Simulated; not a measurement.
**hcp Ti(0001) / fcc Al(111) interface: transmission and 2AR**

Wanted: 2AR for the hcp Ti(0001) / fcc Al(111) interface, at several levels.

Main program and level: unnamed code; plane-wave DFT, PBE, PAW files; ballistic transport by layer matching (Landauer), zero bias; PAW set soft_1, in the first sound run; inputs show where later runs differ.

This is a report of a sequence of runs, with most program output left out.

### 1. Set-up

The cell holds 21 atoms: 12 Ti and 9 Al. Cell: a = 2.906 Å, b = 2.906 Å, c = 49.375 Å, α = 90.0°, β = 90.0°, γ = 120.0°. It derives from Ti and Al. Regions: Ti, 12 atoms (12 Ti); Al, 9 atoms (9 Al). The structure's axis is c.

### 2. Transmission: PBE

Both metals share one in-plane lattice, the mean of the two, each at its own atomic volume. The two leads are named in the middle of each metal, so that only one of the cell's two interfaces is crossed. The mesh across the current, 48×48, is finer than the density's, because channels open and close sharply across the zone. Energies from -0.27 to 0.27 eV in steps of 0.036 eV cover the slope of the Fermi function at 300 K, so the program can form a conductance.

input.yaml reads:

```yaml
crystal:
  lattice:
    - [2.9061735185, 0.0, 0.0]
    - [-1.4530867593, 2.5168200948, 0.0]
    - [0.0, 0.0, 49.3746506404]
  atoms:
    - { symbol: Ti, position: [0.0, 0.0, 0.0202533079] }
    - { symbol: Ti, position: [0.3333333333, 0.6666666667, 0.0691488429] }
    - { symbol: Ti, position: [0.0, 0.0, 0.1180443779] }
    - { symbol: Ti, position: [0.3333333333, 0.6666666667, 0.1669399129] }
    - { symbol: Ti, position: [0.0, 0.0, 0.215835448] }
    - { symbol: Ti, position: [0.3333333333, 0.6666666667, 0.264730983] }
    - { symbol: Ti, position: [0.0, 0.0, 0.313626518] }
    - { symbol: Ti, position: [0.3333333333, 0.6666666667, 0.362522053] }
    - { symbol: Ti, position: [0.0, 0.0, 0.4114175881] }
    - { symbol: Ti, position: [0.3333333333, 0.6666666667, 0.4603131231] }
    - { symbol: Ti, position: [0.0, 0.0, 0.5092086581] }
    - { symbol: Ti, position: [0.3333333333, 0.6666666667, 0.5581041932] }
    - { symbol: Al, position: [0.6666666667, 0.3333333333, 0.6055104929] }
    - { symbol: Al, position: [0.0, 0.0, 0.6514275573] }
    - { symbol: Al, position: [0.3333333333, 0.6666666667, 0.6973446217] }
    - { symbol: Al, position: [0.6666666667, 0.3333333333, 0.7432616861] }
    - { symbol: Al, position: [0.0, 0.0, 0.7891787505] }
    - { symbol: Al, position: [0.3333333333, 0.6666666667, 0.8350958149] }
    - { symbol: Al, position: [0.6666666667, 0.3333333333, 0.8810128793] }
    - { symbol: Al, position: [0.0, 0.0, 0.9269299437] }
    - { symbol: Al, position: [0.3333333333, 0.6666666667, 0.9728470081] }
kpoints:
  mp_grid: { grid: [15, 15, 1] }
hamiltonian:
  xc: pbe
  pseudopotentials: { kind: paw, paw: { folder: soft_1 } }
scf:
  occupations: { method: fermi_dirac, width: 0.1 }
output:
  transmission:
    leads: [[5, 7], [15, 16]]
    kmesh: [48, 48]
    e_range: [-0.27, 0.27]
    de: 0.036
  write_potential: true
  write_density: true
  volumetric_format: npy
  elf: true
```

Started as:

```bash
$ dft run input.yaml --threads 4 --pin off --max-ram 15360MiB --backend cpu --events-out ev --progress --plain --runs-dir out
```

The job ended after 3.1 min (4 threads of Arm Neoverse V1, shared host; peak memory 1.5 GiB).

Numbers from this step:

- free energy: -34834.1047 eV
- energy at zero smearing: -34833.7831 eV
- Fermi energy: 10.86 eV
- cell area: 7.314 Å²
- step of the lead's potential: 7.9 meV
- ballistic conductance of the lead: 6.52e14 S/m²
- estimated errors of the lead's conductance: 0, 2.7, 6.7 % (band edges, k-mesh, distance from neutral)
- lead conductance per cell: 0.6151 G₀
- step of the upper lead's potential: 9.6 meV
- ballistic conductance of the upper lead: 1.38e15 S/m²
- conductance of the junction: 2.42e14 S/m²
- junction conductance per cell: 0.2288 G₀
- estimated errors of the junction's conductance: 0.1, 0.1, 3.9, 7.9, 9 % (energy step, band edges, k-mesh, leads' steps, distance from neutral)
- area resistance that the stack adds (contact term taken off, spin by spin): 2.997 fΩ m²

Per spin. Table of transmission, zone mean by energy, zero at the Fermi level:

| energy (eV) | transmission, zone mean |
| --- | --- |
| -0.270 | 0.163 |
| -0.234 | 0.184 |
| -0.198 | 0.181 |
| -0.162 | 0.191 |
| -0.126 | 0.191 |
| -0.090 | 0.202 |
| -0.054 | 0.209 |
| -0.018 | 0.217 |
| 0.018 | 0.234 |
| 0.054 | 0.250 |
| 0.090 | 0.277 |
| 0.126 | 0.324 |
| 0.162 | 0.369 |
| 0.198 | 0.426 |
| 0.234 | 0.494 |
| 0.270 | 0.522 |

Per spin. Table of open channels, zone mean by energy, zero at the Fermi level:

| energy (eV) | lead | upper lead |
| --- | --- | --- |
| -0.270 | 0.474 | 1.26 |
| -0.234 | 0.565 | 1.27 |
| -0.198 | 0.542 | 1.27 |
| -0.162 | 0.578 | 1.28 |
| -0.126 | 0.581 | 1.28 |
| -0.090 | 0.576 | 1.30 |
| -0.054 | 0.586 | 1.29 |
| -0.018 | 0.591 | 1.29 |
| 0.018 | 0.622 | 1.31 |
| 0.054 | 0.643 | 1.32 |
| 0.090 | 0.711 | 1.34 |
| 0.126 | 0.841 | 1.37 |
| 0.162 | 0.958 | 1.38 |
| 0.198 | 1.08 | 1.39 |
| 0.234 | 1.23 | 1.40 |
| 0.270 | 1.25 | 1.40 |

Transmission over k1 and k2. At -0.0180 eV from the Fermi level (the log's summary may quote the solved energy on the other side of it).

Ten even steps from '0' (0.00) to '9' (1.43), each cell a mean:
```
000000011000000000002986961000
000000000000000000002863267200
000000000000000000002844134740
000000000000000000001873002387
400000000000000000000574133148
510000000222221000000036865578
200000003443334420000001467677
000000003432222333000000000000
000000003321111123320000000000
000000003421111111232000000000
000000002432111111124300000000
000000000343111111123410000000
000000000023311111113420000000
000000000001332111123420000000
022221000000034332334420000000
898789820000001344444310000001
664444554000000000000000000001
683111159400000000000000000000
058430247700000000000000000000
003652136700000000000000000000
000168559700000000000000000000
000004858600000000000343100000
```
Columns: k1 (b1) from -0.5 to 0.479; rows upwards: k2 (b2) from -0.5 to 0.479.

Open channels over k1 and k2. At -0.0180 eV from the Fermi level (the log's summary may quote the solved energy on the other side of it).

Ten even steps from '0' (0.00) to '9' (2.00), each cell a mean:
```
000000023000000000003999981000
000000000000000000003999999300
000000000000000000003999999960
000000000000000000002999999998
500000000000000000000499999999
920000001454444000000079999999
200000008977777960000001488888
000000008644444467200000000000
000000008645788655740000000000
000000008645999995576000000000
000000005845899999547800000000
000000001765699999844840000000
000000000057558999844840000000
000000000002864566544840000000
133332000000167644445940000000
999999840000004799999920000002
999999997000000000000000000003
699999999400000000000000000000
179999999900000000000000000000
004999999900000000000000000000
000289999900000000000000000000
000005899700000000000495100000
```
Columns: k1 (b1) from -0.5 to 0.479; rows upwards: k2 (b2) from -0.5 to 0.479.

ELF in the ca plane at fractional y = 0.667, with atoms of Ti and Al within 0.2 Å of it. It is the smooth field of the valence electrons, not physical close to the nuclei.

Values, 5 rows by 16 columns, each cell a mean:
```
0.18 0.37 0.25 0.31 0.24 0.21 0.33 0.28 0.58 0.50 0.64 0.56 0.50 0.54 0.53 0.50
0.19 0.22 0.21 0.26 0.16 0.23 0.21 0.21 0.50 0.57 0.55 0.57 0.56 0.55 0.55 0.56
0.47 0.39 0.64 0.33 0.47 0.45 0.48 0.56 0.34 0.57 0.33 0.47 0.64 0.29 0.34 0.61
0.56 0.46 0.67 0.37 0.61 0.52 0.54 0.62 0.33 0.56 0.28 0.43 0.64 0.30 0.32 0.61
0.25 0.23 0.35 0.25 0.18 0.27 0.25 0.29 0.43 0.59 0.48 0.55 0.60 0.48 0.51 0.59
```
Columns run along c (16.0 Å, from fractional 0.42 to 0.74 of the cell), rows up along a (2.9 Å). Atoms in or near the plane, at fractional coordinates: Ti at (0.46, 0.33), Ti at (0.56, 0.33), Al at (0.70, 0.33).

Electrostatic potential energy in the ca plane at fractional y = 0.667, with atoms of Ti and Al within 0.2 Å of it. With pseudopotentials it is smooth inside the atoms' cores, unlike the true potential.

Values in eV, 5 rows by 16 columns, each cell a mean:
```
  3  11   9  10  -6   7  11  10   9  -2   8  -1   7  10  10   6
  7   6   0  10   1   9   4   2   9   3  10   3   8   4   5   8
 11 -10 -26   7  11  11 -17 -22   9  11  12  10  10   0   0  10
 12 -13 -28   6  12  11 -20 -25   9  12  13  11  10   3   2  11
  9   1 -10   9   5  10  -3  -6  10   6  11   6   9   0   2   9
```
Columns run along c (16.0 Å, from fractional 0.42 to 0.74 of the cell; values clipped at the 3rd and 97th percentile), rows up along a (2.9 Å). Atoms in or near the plane, at fractional coordinates: Ti at (0.46, 0.33), Ti at (0.56, 0.33), Al at (0.70, 0.33).

Valence density in the ca plane at fractional y = 0.667, with atoms of Ti and Al within 0.2 Å of it. It is the smooth field of the valence electrons, not physical close to the nuclei.

Ten steps, logarithmic in the rise over the least value, from '0' (0 e/Å³) to '9' (10 e/Å³), each cell a mean:
```
32111111111343211112111111111111111111111111
32111111111343211111111111111111111111111111
21112332111232211234321111111111111111111111
21125776311122112477631111111111111111111111
11137998421122112699852111111011111210001111
11137998421122112699952111110011111210001111
21125786311122112478741111111111111111011111
21112443111222211234321111111111111111111111
```
Columns run along c (16.0 Å, from fractional 0.42 to 0.74 of the cell), rows up along a (2.9 Å). Atoms in or near the plane, at fractional coordinates: Ti at (0.46, 0.33), Ti at (0.56, 0.33), Al at (0.70, 0.33).

The larger of the two leads' potential steps is 9.6 meV from period to period, small in itself. The program estimates the junction's conductance to 3.9 % from the k-mesh, 9 % from the leads' distance from neutral and 7.9 % from their steps.

### 3. Resistance: PBE

This step: plane-wave DFT, PBE, PAW files; ballistic transport by layer matching (Landauer), zero bias; specific resistance of one interface, 1/T less the mean of the leads' 1/N; PAW set soft_1.

Numbers from this step:

* area resistance: 3.013 fΩ m²
* T over the leads' mean channel count: 0.2380
* twice the interface resistance (2AR, or 2AR* for magnets): 6.026 fΩ m²

Twice the interface resistance is 6.03 fΩ m² here.

By hand, with T and the leads' channels N averaged over the energies near the Fermi level: RA = A (h/2e²)(1/T − ½[1/N₁ + 1/N₂]) = 7.314×10⁻²⁰ m² × 12 906 Ω × (1/0.2276 − ½[1/0.6107 + 1/1.302]) = 3.01 fΩ m².

### 4. Transmission: PBE, coarse mesh, least span asked of the mesh across the current 40 Å

The same cell on a mesh a third as fine shows what a quick run would give. To save time only the energies from -0.06 to 0.06 eV are solved. The mesh is 16×16 and the cutoff, the files' own for this level, 420 eV.

This step: plane-wave DFT, PBE, PAW files; ballistic transport by layer matching (Landauer), zero bias; PAW set soft_1.

input.yaml: that of step 2 with these lines changed.

```diff
@@ -37,5 +37,5 @@
     leads: [[5, 7], [15, 16]]
-    kmesh: [48, 48]
-    e_range: [-0.27, 0.27]
-    de: 0.036
+    kmesh: [16, 16]
+    e_range: [-0.06, 0.06]
+    de: 0.04
   write_potential: true
@@ -43,2 +43 @@
   volumetric_format: npy
-  elf: true
```

Run time: 51 s. Hardware: 4 threads; peak memory 1.5 GiB.

The run finished; it serves as a test, and its numbers are not taken as the result.

### 5. Resistance: PBE, coarse mesh

This step: plane-wave DFT, PBE, PAW files; ballistic transport by layer matching (Landauer), zero bias; specific resistance of one interface, 1/T less the mean of the leads' 1/N; PAW set soft_1.

Numbers from this step:

```
area resistance                                           : 3.444 fΩ m²
T over the leads' mean channel count                      : 0.2182
twice the interface resistance (2AR, or 2AR* for magnets) : 6.888 fΩ m²
```

Twice the interface resistance is 6.89 fΩ m² here, against 6.03 in the first run; 21.8 % of the two leads' mean channel count pass, 23.8 % before.

### 6. Transmission: LDA

The functional changes to LDA at the same atoms, which shifts d bands against the Fermi level. To save time only the energies from -0.06 to 0.06 eV are solved. The mesh is 48×48 and the cutoff, the files' own for this level, 420 eV.

This step: plane-wave DFT, LDA, PAW files; ballistic transport by layer matching (Landauer), zero bias; PAW set soft_1.

input.yaml: that of step 4 with these lines changed.

```diff
@@ -30,4 +30,4 @@
 hamiltonian:
-  xc: pbe
-  pseudopotentials: { kind: paw, paw: { folder: soft_1 } }
+  xc: lda
+  pseudopotentials: { kind: paw, paw: { folder: soft_1 }, xc_functional: pbe }
 scf:
@@ -37,3 +37,3 @@
     leads: [[5, 7], [15, 16]]
-    kmesh: [16, 16]
+    kmesh: [48, 48]
     e_range: [-0.06, 0.06]
```

Run time: 77 s. Hardware: 4 threads; peak memory 1.5 GiB; 5 min of CPU time.

Numbers from this step:

- free energy: -34019.4814 eV
- energy at zero smearing: -34019.1499 eV
- Fermi energy: 10.59 eV
- step of the lead's potential: 7.5 meV
- step of the upper lead's potential: 9.9 meV

Per spin. Transmission, zone mean against energy, zero at the Fermi level:

| energy (eV) | transmission, zone mean |
| --- | --- |
| -0.0600 | 0.209 |
| -0.0200 | 0.219 |
| 0.0200 | 0.232 |
| 0.0600 | 0.254 |

Over the solved energies the transmission per spin lies between 0.209 and 0.254, out of 0.625 channels of the lead on average (up to 0.677).

### 7. Resistance: LDA

This step: plane-wave DFT, LDA, PAW files; ballistic transport by layer matching (Landauer), zero bias; specific resistance of one interface, 1/T less the mean of the leads' 1/N; PAW set soft_1.

Numbers from this step:

* area resistance: 3.020 fΩ m²
* T over the leads' mean channel count: 0.2340
* twice the interface resistance (2AR, or 2AR* for magnets): 6.039 fΩ m²

Twice the interface resistance is 6.04 fΩ m² here, against 6.03 in the first run; 23.4 % of the two leads' mean channel count pass, 23.8 % before.

### 8. Transmission: r2SCAN, cutoff 500 eV

The same with r2SCAN, the dearer rung. To save time only the energies from -0.06 to 0.06 eV are solved. The mesh is 48×48 and the cutoff, the files' own for this level, 500 eV.

This step: plane-wave DFT, r2SCAN, PAW files; ballistic transport by layer matching (Landauer), zero bias; PAW set soft_1.

input.yaml: that of step 6 with these lines changed.

```diff
@@ -30,4 +30,4 @@
 hamiltonian:
-  xc: lda
-  pseudopotentials: { kind: paw, paw: { folder: soft_1 }, xc_functional: pbe }
+  xc: r2scan
+  pseudopotentials: { kind: paw, paw: { folder: soft_1 } }
 scf:
```

It took 2.6 min on 4 threads; peak memory 2.4 GiB; 10 min of CPU time.

This step gave:

| Quantity | Value |
| --- | --- |
| free energy | -34916.6343 eV |
| energy at zero smearing | -34916.3532 eV |
| Fermi energy | 10.89 eV |
| step of the lead's potential | 9 meV |
| step of the upper lead's potential | 6.5 meV |

Per spin. Table of transmission, zone mean by energy, zero at the Fermi level:

| energy (eV) | transmission, zone mean |
| --- | --- |
| -0.0600 | 0.196 |
| -0.0200 | 0.210 |
| 0.0200 | 0.227 |
| 0.0600 | 0.245 |

Over the solved energies the transmission per spin lies between 0.196 and 0.245, out of 0.587 channels of the lead on average (up to 0.625).

For the transmission per spin nearest the Fermi level, step 2 gave 0.217; this run, with r2SCAN and cutoff 500 eV, gives 0.210 (-3 %).

### 9. Resistance: r2SCAN

This step: plane-wave DFT, r2SCAN, PAW files; ballistic transport by layer matching (Landauer), zero bias; specific resistance of one interface, 1/T less the mean of the leads' 1/N; PAW set soft_1.

This step gave:

- area resistance: 3.112 fΩ m²
- T over the leads' mean channel count: 0.2410
- twice the interface resistance (2AR, or 2AR* for magnets): 6.225 fΩ m²

Twice the interface resistance is 6.22 fΩ m² here, against 6.03 in the first run; 24.1 % of the two leads' mean channel count pass, 23.8 % before.

(Continued in part 2 of 2.)

[Logs are printed without paths, hosts, clocks, repeated set-up lines and the standing remarks that a program may print on its own settings, such as how far it seeks lower states.]

[Hosts, paths, dates, database ids (printed as entryN), source tags and the programs' standing remarks are cut or masked in the printed files.]
